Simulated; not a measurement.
## BiCl3 (model cell, started as ReO3 type): a soft mode frozen in

Aim: this structure of BiCl3 (model cell, started as ReO3 type) is to be tested for unstable modes, and one is followed downhill.

Calculated with an electronic-structure code; DFT PBE, scalar-relativistic, plane waves, PAW.

The structure was built from a prototype and need not be the compound's stable phase.

## Step 1: The structure

It takes space group Pm-3m (No. 221, cubic). The conventional cell has a = 5.445 Å, b = 5.445 Å, c = 5.445 Å, α = 90.00°, β = 90.00°, γ = 90.00°. Nearest to Bi lie 6 Cl at 2.72 Å. Nearest to Cl lie 2 Bi at 2.72 Å. Farther neighbours and most contacts between anions are not listed.

## Step 2: Response at finite wavevector

The cell comes from relaxations at this level that are not shown. Stability and thermal properties need the whole zone. Linear response on a 2×2×2 q mesh gives force constants as far as a supercell of that size would, and the tensors from the zone-centre run are typed in so that the long-range dipole term is interpolated apart.

input.yaml

```yaml
crystal:
  lattice:
    - [5.4453001121, 0.0, 0.0]
    - [0.0, 5.4453001121, 0.0]
    - [0.0, 0.0, 5.4453001121]
  atoms:
    - { symbol: Bi, position: [0.0, 0.0, 0.0] }
    - { symbol: Cl, position: [0.5, 0.0, 0.0] }
    - { symbol: Cl, position: [0.0, 0.5, 0.0] }
    - { symbol: Cl, position: [0.0, 0.0, 0.5] }
kpoints:
  mp_grid: { grid: [4, 4, 4] }
hamiltonian:
  xc: pbe
scf:
  occupations: { method: fixed }
output:
  eigenvalues: true
phonons:
  method: dfpt
  qmesh: [2, 2, 2]
  temperatures: { t_max: 1000, t_step: 50 }
  qpath:
    path:
      - [[0.0, 0.0, 0.0], [0.0, 0.5, 0.0], [0.5, 0.5, 0.0], [0.0, 0.0, 0.0], [0.5, 0.5, 0.5], [0.0, 0.5, 0.0]]
      - [[0.5, 0.5, 0.5], [0.5, 0.5, 0.0]]
    npoints: 10
  non_analytic_term:
    high_frequency_dielectric_tensor: [[5.2808, 0.0, 0.0], [0.0, 5.2808, 0.0], [0.0, 0.0, 5.2808]]
    born_effective_charges:
      - { species: Bi, tensor: [[6.6036, 0.0, 0.0], [0.0, 6.6036, 0.0], [0.0, 0.0, 6.6036]] }
      - { species: Cl, tensor: [[-5.8668, 0.0, 0.0], [0.0, -0.3684, 0.0], [0.0, 0.0, -0.3684]] }
      - { species: Cl, tensor: [[-0.3684, 0.0, 0.0], [0.0, -5.8668, 0.0], [0.0, 0.0, -0.3684]] }
      - { species: Cl, tensor: [[-0.3684, 0.0, 0.0], [0.0, -0.3684, 0.0], [0.0, 0.0, -5.8668]] }
    source: "zone-centre run at this cell"
```

Launch:

```console
> dft run input.yaml --threads 4 --pin off --max-ram 7168MiB --backend cpu --events-out ev --progress --plain --runs-dir out
```

Numbers of over 12 decimals in the logs are rounded to 6 here.

The program printed:

```text
Engine: dft, aarch64-unknown-linux-gnu
Pseudopotentials: kind: paw
Pseudopotential: Bi, paw, valence charge 15, recommended cutoff 420 eV (normal), Bi.paw
Pseudopotential: Cl, paw, valence charge 7, recommended cutoff 420 eV (normal), Cl.paw
Functional definition: PBE
  parameter kappa = 0.804
  parameter beta = 0.066725
  exchange = pbe_x(kappa = kappa, mu = beta*pi^2/3)
  correlation = pbe_c(beta = beta)
Crystal: 4 atoms, lattice volume = 161.460 Å³
Basis set: ecut = 420 eV, 3119 PW (Γ), exchange–correlation on 80×80×80 points (8 copies of the dense FFT grid, shifted against one another)
Bands: 22, of which v1, the nominal top of the filled ones, is band 18 counted from 1 (17 counted from 0)
Symmetry: 48 space group operations
k-points: 10 of 64
Non-local potential: Bi, projectors of the file, l = 0: 2, l = 1: 2, l = 2: 2, l = 3: 2
Non-local potential: Cl, projectors of the file, l = 0: 2, l = 1: 2, l = 2: 2
PAW form: soft (Blöchl's): semilocal exchange-correlation on the pseudo side does not see the compensation charge
PAW one-centre angular grid: Bi, 590 points (default); XC on 64 Gauss nodes
PAW one-centre angular grid: Cl, 110 points (default); XC on 64 Gauss nodes
Initial density: superposition of atomic densities (neutral atoms: chi_scale 0, normalization atom), corrected by the library's trained network
Initial wavefunctions: pseudopotential atomic-orbital guess
Functional: x = pbe(κ = 0.804, μ = 0.219515), c = pbe(β = 0.066725)
SCF iter   1: F=—  HF=-15638.665288 eV  |F-HF|=—  |Δ(HF+E_count)|=         —  Δρ=1.53e-3  dr2=1.14e-2  ethr=1.77e-3  ⟨swp⟩=5.2  Hψ=973  notcnv=0  defer=15
preconditioner: auto → Resta (q_TF=auto, 2.125 Å⁻¹)  ε∞=3.2  [insulator: Δε(μ)=1.310 eV  Ē_g=10.083 eV  n_scr=26 (ndim 8)  ℏωp=14.9 eV  f_vac=0.301  ε∞_Penn≈3.2  vacuum switching on, ρ_ref=7.4e-3 e/Å³]
SCF iter   2: F=—  HF=-15638.665173 eV  |F-HF|=—  |Δ(HF+E_count)|=   1.15e-4  Δρ=7.32e-4  dr2=2.67e-3  ethr=3.15e-5  ⟨swp⟩=3.0  Hψ=458  notcnv=0  defer=15
SCF iter   3: F=—  HF=-15638.666407 eV  |F-HF|=—  |Δ(HF+E_count)|=   1.23e-3  Δρ=2.43e-4  dr2=2.75e-4  ethr=7.42e-6  ⟨swp⟩=2.8  Hψ=368  notcnv=0  defer=15
SCF iter   4: F=—  HF=-15638.666322 eV  |F-HF|=—  |Δ(HF+E_count)|=   8.45e-5  Δρ=7.19e-5  dr2=1.07e-5  ethr=7.64e-7  ⟨swp⟩=2.9  Hψ=401  notcnv=0  defer=15
SCF iter   5: F=—  HF=-15638.666315 eV  |F-HF|=—  |Δ(HF+E_count)|=   7.13e-6  Δρ=1.30e-5  dr2=4.73e-7  ethr=2.97e-8  ⟨swp⟩=2.3  Hψ=300  notcnv=0  defer=14
SCF iter   6: F=—  HF=-15638.666309 eV  |F-HF|=—  |Δ(HF+E_count)|=   6.11e-6  Δρ=2.97e-6  dr2=1.11e-8  ethr=1.31e-9  ⟨swp⟩=2.0  Hψ=395  notcnv=0  defer=12
SCF iter   7: F=—  HF=-15638.666309 eV  |F-HF|=—  |Δ(HF+E_count)|=   8.59e-9  Δρ=6.58e-7  dr2=7.05e-10  ethr=3.07e-11  ⟨swp⟩=2.0  Hψ=400  notcnv=0  defer=12
SCF iter   8: F=—  HF=-15638.666309 eV  |F-HF|=—  |Δ(HF+E_count)|=  1.53e-10  Δρ=1.09e-7  dr2=2.54e-11  ethr=1.96e-12  ⟨swp⟩=2.0  Hψ=400  notcnv=0  defer=12
SCF iter   9: F=-15638.666309 eV  HF=-15638.666309 eV  |F-HF|=7.28e-12  |Δ(HF+E_count)|=  1.09e-11  Δρ=9.01e-9  dr2=1.03e-13  ethr=1.00e-12  ⟨swp⟩=10.8  Hψ=1488  notcnv=0
SCF 1 converged in 9 iterations: F = -15638.666309 eV  dr2 = 1.03e-13
  greatest PAW one-centre occupation: 0.991 electrons in one spin orbital (limit 2), on the Bi atom at site 0 (counted from 0), in its partial waves of l = 2
NSCF: frozen V_eff on 10 k-points
NSCF: frozen V_eff on 27 k-points
DFPT response loops at q = (0, 0, 0) (fractional): preconditioner auto → none (the input reference at scf.mixing.eps_inf says where Resta's filter doesn't serve); β = 0.50; Broyden in place of MSR1
NSCF: frozen V_eff on 54 k-points
DFPT response loops at q = (0, 0, -0.5) (fractional): mixed as the last ones told, above
NSCF: frozen V_eff on 54 k-points
DFPT response loops at q = (0, -0.5, -0.5) (fractional): mixed as the last ones told, above
NSCF: frozen V_eff on 54 k-points
DFPT response loops at q = (-0.5, -0.5, -0.5) (fractional): mixed as the last ones told, above
SCF converged after 9 iterations
Free energy (F): -15638.666309 eV
Harris-Foulkes:  -15638.666309 eV  (|F-HF|=7.28e-12)
Internal energy: -15638.666309 eV  (E = F + TS)
E sigma→0 (E₀):  -15638.666309 eV
Fermi energy:    0.563927 eV
--- Per-component energies (eV) ---
  E_band       = -353.951448
  E_kinetic    = 780.755504
  E_local      = -3510.196349  (includes V_loc(G=0)·N_el)
  E_nonlocal   = 649.272444
  E_hartree    = 1255.864343
  E_xc         = -471.941842
  E_vxc        = -508.838624  (∫ρ·V_xc dr)
  E_paw        = -12640.508575  (= ΣΔE_a)
  E_vpaw       = -276.672971  (= ΣTr[D̂ρ^β])
  E_aug_tail   = -0.000144  (compensation charges beyond the density's cutoff)
  E_ewald      = -1701.911690
  E_smearing   = -0.000000  (= −TS)
  E_closure    = -0.000000  (closes the sum)
  Σ components = -15638.666309   (vs F -15638.666309, Δ=0.00e0)
--- Band table (eV; the first three rows and the last of 10) ---
  k-point 0: bands = [... 14 lower, -0.9445, -0.8968, -0.8968, -0.8968, 6.1039, 6.5240, 6.5240, 6.5240]
  k-point 1: bands = [... 14 lower, -0.9902, -0.9323, -0.9156, -0.9156, 4.7441, 6.1988, 6.1988, 6.5984]
  k-point 2: bands = [... 14 lower, -0.9672, -0.9448, -0.9160, -0.9160, 2.8725, 5.9900, 5.9900, 7.6647]
  k-point 9: bands = [... 14 lower, -0.4286, -0.4286, -0.4286, 0.5639, 1.8304, 1.8304, 1.8304, 7.4442]
--- Phonons (Γ-DFPT): 3 representative perturbations + reference (Σ response iterations 9) ---
  ASR residual: 3.503e-5 → 0.000e0 eV/Å²; symmetrization residual: 1.068e-5 eV/Å²
  ASR residual per site (eV/Å²): 2.51e-5 3.50e-5 3.50e-5 3.50e-5
  Γ frequencies (cm⁻¹): -96.94 -96.94 -96.94 0.00 0.00 0.00 2.59 2.59 2.59 39.40 39.40 39.40
--- Phonons (arbitrary-q DFPT): 4 irreducible q on the 2×2×2 mesh ---
  q = [0.0000, 0.0000, 0.0000] (star 1, of the zone-centre solve; hermiticity 1.35e-5, symmetrization 9.37e-12): -96.94 -96.94 -96.94 -0.00 0.00 0.00 2.59 2.59 2.59 39.40 39.40 39.40
  q = [0.0000, 0.0000, -0.5000] (star 3, 7 solved perturbations in 171 linear systems a pass and spin channel, the states on 27 of 64 k-point pairs; hermiticity 3.10e-6, symmetrization 8.28e-13): -93.86 -93.86 16.60 16.60 28.97 38.01 38.01 40.97 40.97 44.02 118.19 272.45
  q = [0.0000, -0.5000, -0.5000] (star 3, 7 solved perturbations in 171 linear systems a pass and spin channel, the states on 27 of 64 k-point pairs; hermiticity 2.58e-6, symmetrization 8.72e-14): -90.60 -42.84 36.47 36.47 40.26 40.26 40.36 75.37 117.14 117.14 213.81 285.33
  q = [-0.5000, -0.5000, -0.5000] (star 1, 3 solved perturbations in 63 linear systems a pass and spin channel, the states on 27 of 64 k-point pairs; hermiticity 2.78e-13, symmetrization 5.78e-13): -42.98 -42.98 -42.98 74.06 74.06 74.06 118.28 118.28 118.28 212.41 212.41 295.56
  sum rule: each row above includes the acoustic sum rule's correction from the zone centre's row sums; it moved no ω² by more than (0.52 cm⁻¹)²
  mesh force constants: q→R imaginary residual 5.36e-47; ASR residual 3.503e-5 → 0.000e0 eV/Å²; symmetrization residual 4.441e-15 eV/Å²
  interpolated dispersion: 63 rows × 12 modes
  density of states and harmonic sums: on the 12×12×12 q-mesh, interpolated from the force constants of a 2×2×2 supercell (with the dipole–dipole term of supplied tensors)
  largest difference from the sums on the solved wave vectors: F 1.61e-1 eV, S 1.61e-4 and C_V 3.23e-5 eV/K
  zero-point energy: 0.053069 eV/cell   skipped modes (ω ≤ 0): 221, of them read as no rigid motion or as one in doubt: 218 (2.628e0 modes/cell left out, lowest -96.94 cm⁻¹)   left out of the sums: 2.19e-1 of the cell's modes: C_V's classical limit lies that fraction below 3 k_B per atom; for a crystal, a wire or a layer, F and S can be off by more, and a phonons.interpolated_qmesh denser along its periods is the remedy for the sampling
```

Run time: 40 s. Hardware: 4 threads of Arm Neoverse V2, shared host; peak memory 0.72 GiB; 2.5 min of CPU time.

A gap read on the k-mesh alone can miss the band edges.

Numbers from this step:

| Property | Result |
| --- | --- |
| gap on the k-mesh | 1.266 eV |
| volume per atom | 40.37 Å³ |
| sum-rule residual before enforcement | 3.50e-5 eV/Å² |
| lowest frequency on the path | -96.94 cm⁻¹ |
| point group | m-3m |
| highest frequency on the path or at a solved wavevector | 295.6 cm⁻¹ |
| highest optical mode at the zone centre (no LO-TO term) | 39.4 cm⁻¹ |
| lowest optical zone-centre mode | -96.94 cm⁻¹ |
| lowest mode on the q mesh (acoustic modes at Γ apart) | -96.94 cm⁻¹ |

Frequencies (cm⁻¹) solved at each irreducible wavevector; negative means imaginary. Frequencies by wavevector, by row:

```csv
q in reciprocal lattice units,star,mode 1,mode 2,mode 3,mode 4,mode 10,mode 11,mode 12
0 0 0,1,-96.9,-96.9,-96.9,0,39.4,39.4,39.4
0 0 -0.5,3,-93.9,-93.9,16.6,16.6,44,118.2,272.4
0 -0.5 -0.5,3,-90.6,-42.8,36.5,36.5,117.1,213.8,285.3
-0.5 -0.5 -0.5,1,-43,-43,-43,74.1,212.4,212.4,295.6
```

Interpolated from a 2×2×2 q mesh, with the LO-TO term (at Γ the limit along the path; where Γ stands inside the path, tables give the limit on arrival). The phonon branches at the labelled points (cm⁻¹):

```csv
point,branch 1,branch 2,branch 3,branch 4,branch 9,branch 10,branch 11,branch 12
Γ,-97,-97,0,0,33,39,39,244
halfway,-95,-95,12,12,41,41,87,258
X,-94,-94,17,17,41,44,118,272
halfway,-92,-31,28,29,71,116,156,273
M,-91,-43,36,36,117,117,214,285
halfway,-94,-26,25,26,56,88,138,252
Γ,-97,-97,0,0,33,39,39,244
halfway,-27,-24,-24,54,88,141,141,250
R,-43,-43,-43,74,118,212,212,296
halfway,-33,-28,-24,56,117,144,166,274
X,-94,-94,17,17,41,44,118,272
jump to R,-43,-43,-43,74,118,212,212,296
halfway,-43,-31,-31,65,118,153,213,286
M,-91,-43,36,36,117,117,214,285
```

Symmetry leaves 4 wavevectors to solve. The lowest mode among them, the acoustic zeros apart, lies at Γ and is imaginary, 96.9i cm⁻¹, so the energy falls along it.

## Step 3: The mode frozen in, largest atomic shift 0 Å

The mode followed lies at q = (0, 0, -0.5) with frequency 93.9i cm⁻¹ and is 2-fold degenerate, one of the unstable modes though not the softest. At small amplitude the distorted cell has space group no. 51 by a symmetry search on the positions. The undistorted cell that holds it gives the zero of energy on the same k mesh.

System of this step: BiCl3 (model cell, started as ReO3 type). It takes space group Pm-3m (No. 221, cubic). The conventional cell has a = 5.445 Å, b = 5.445 Å, c = 5.445 Å, α = 90.00°, β = 90.00°, γ = 90.00°. Bi has 6 Cl at 2.72 Å nearest. Nearest to Cl lie 2 Bi at 2.72 Å. Cl has 2 Bi at 2.72 Å nearest. Farther neighbours and most contacts between anions are not listed.

input.yaml

```yaml
crystal:
  lattice:
    - [5.4453001121, 0.0, 0.0]
    - [0.0, 5.4453001121, 0.0]
    - [0.0, 0.0, 10.8906002242]
  atoms:
    - { symbol: Bi, position: [0.0, 0.0, 0.0] }
    - { symbol: Bi, position: [0.0, 0.0, 0.5] }
    - { symbol: Cl, position: [0.5, 0.0, 0.0] }
    - { symbol: Cl, position: [0.5, 0.0, 0.5] }
    - { symbol: Cl, position: [0.0, 0.5, 0.0] }
    - { symbol: Cl, position: [0.0, 0.5, 0.5] }
    - { symbol: Cl, position: [0.0, 0.0, 0.25] }
    - { symbol: Cl, position: [0.0, 0.0, 0.75] }
kpoints:
  mp_grid: { grid: [6, 6, 4] }
hamiltonian:
  xc: pbe
scf:
  occupations: { method: gaussian, width: 0.02 }
output:
  forces: true
  stress: true
  eigenvalues: true
```

The program printed:

```text
[...]
Crystal: 8 atoms, lattice volume = 322.920 Å³
Basis set: ecut = 420 eV, 6297 PW (Γ), exchange–correlation on 80×80×150 points (8 copies of the dense FFT grid, shifted against one another)
Bands: 44, of which v1, the nominal top of the filled ones, is band 36 counted from 1 (35 counted from 0)
Symmetry: 32 space group operations
[...]
k-points: 30 of 144
[...]
k-point 0: bands = [... 32 lower, -0.9236, -0.9057, -0.9057, -0.9040, 2.8795, 5.9924, 5.9924, 6.1016, ... 3 higher]
  k-point 1: bands = [... 32 lower, -0.9239, -0.9156, -0.9156, -0.9145, 3.4860, 5.9387, 6.0468, 6.0468, ... 3 higher]
  k-point 2: bands = [... 32 lower, -0.9232, -0.9232, -0.9232, -0.9232, 4.7478, 4.7478, 6.2017, 6.2017, ... 3 higher]
  k-point 29: bands = [... 32 lower, -0.4380, -0.4380, -0.0721, -0.0721, 2.1285, 2.1285, 2.1285, 2.1285, ... 3 higher]
[key lines of the parts left out:]
SCF converged after 6 iterations
Free energy (F): -31277.430040 eV
Fermi energy:    1.198440 eV
P = ⅓ Tr σ = -0.1457 GPa (-1.457 kbar)
```

Elapsed: 4.5 s, on 4 threads; peak memory 0.84 GiB.

This step gave:

```
pressure                         : -0.1457 GPa
gap on the k-mesh                : 1.280 eV
energy from the undistorted cell : 0 meV/atom
```

At this level the gap is 1.28 eV on the k-mesh of the self-consistent run, which can miss the band edges.

## Step 4: The mode frozen in, largest atomic shift 0.08 Å

The atoms are moved along the unstable eigenvector, the largest shift by 0.08 Å, with the cell fixed.

input.yaml, the sections that differ from step 3:

```yaml
crystal:
  lattice:
    - [5.4453001121, 0.0, 0.0]
    - [0.0, 5.4453001121, 0.0]
    - [0.0, 0.0, 10.8906002242]
  atoms:
    - { symbol: Bi, position: [-0.0035977051, 0.0, 0.0] }
    - { symbol: Bi, position: [0.0035977051, 0.0, 0.5] }
    - { symbol: Cl, position: [0.5146915686, 0.0, 0.0] }
    - { symbol: Cl, position: [0.4853084314, 0.0, 0.5] }
    - { symbol: Cl, position: [0.0033846733, 0.5, 0.0] }
    - { symbol: Cl, position: [-0.0033846733, 0.5, 0.5] }
    - { symbol: Cl, position: [0.0, 0.0, 0.25] }
    - { symbol: Cl, position: [0.0, 0.0, 0.75] }
# kpoints, hamiltonian, scf, output: as in step 3
```

The program printed:

```text
[...]
Crystal: 8 atoms, lattice volume = 322.920 Å³
Basis set: ecut = 420 eV, 6297 PW (Γ), exchange–correlation on 80×80×150 points (8 copies of the dense FFT grid, shifted against one another)
Bands: 44, of which v1, the nominal top of the filled ones, is band 36 counted from 1 (35 counted from 0)
Symmetry: 8 space group operations
[...]
k-points: 48 of 144
[...]
k-point 0: bands = [... 32 lower, -0.9102, -0.9053, -0.9005, -0.8915, 2.8963, 6.0008, 6.0332, 6.0987, ... 3 higher]
  k-point 1: bands = [... 32 lower, -0.9301, -0.9168, -0.9100, -0.9049, 3.5021, 5.9477, 6.0549, 6.0904, ... 3 higher]
  k-point 2: bands = [... 32 lower, -0.9343, -0.9343, -0.9130, -0.9130, 4.7623, 4.7623, 6.2090, 6.2090, ... 3 higher]
  k-point 47: bands = [... 32 lower, -0.4517, -0.4517, -0.0813, -0.0813, 2.1505, 2.1505, 2.2083, 2.2083, ... 3 higher]
[key lines of the parts left out:]
SCF converged after 6 iterations
Free energy (F): -31277.434533 eV
Fermi energy:    1.210082 eV
P = ⅓ Tr σ = -0.0042 GPa (-0.042 kbar)
```

Elapsed: 7.5 s, on 4 threads; peak memory 0.95 GiB.

Numbers from this step:

| Property | Result |
| --- | --- |
| pressure | -0.004227 GPa |
| gap on the k-mesh | 1.305 eV |
| energy from the undistorted cell | -0.562 meV/atom |

The energy, extrapolated to zero smearing, is -0.56 meV/atom against the undistorted cell.

The run ends at a pressure of 0.00 GPa, with forces up to 0.054 eV/Å.

## Step 5: Energy along the mode, all amplitudes (two of the runs are shown above)

An imaginary frequency means negative curvature, so the energy should fall and then rise again as anharmonic terms take over.

This step gave:

* depth at the lowest point sampled: 0.562 meV/atom
* largest atomic shift at that point: 0.08 Å

Energy from the parent against largest atomic shift:

```csv
largest atomic shift (Å),energy from the parent (meV/atom)
0.0000,0
0.0400,-0.191
0.0800,-0.562
0.1400,-0.079
0.2200,8.07
```

Displacement at unit largest shift by atom:

```csv
atom,x (Å),y (Å),z (Å),size
Bi1,-0.24,0.00,0.00,0.24
Bi2,0.24,0.00,0.00,0.24
Cl3,1.00,0.00,0.00,1.00
Cl4,-1.00,0.00,0.00,1.00
Cl5,0.23,0.00,0.00,0.23
Cl6,-0.23,0.00,0.00,0.23
Cl7,0.00,0.00,0.00,0.00
Cl8,0.00,0.00,0.00,0.00
```

The lowest of the steps tried is at 0.08 Å, 0.562 meV/atom below the parent; the bottom of the well need not coincide with a step.

(Part 1 of 2 ends here.)

[Logs are printed without paths, hosts, clocks, repeated set-up lines and the standing remarks that a program may print on its own settings, such as how far it seeks lower states.]

[Hosts, paths, dates, database ids (printed as entryN), source tags and the programs' standing remarks are cut or masked in the printed files.]
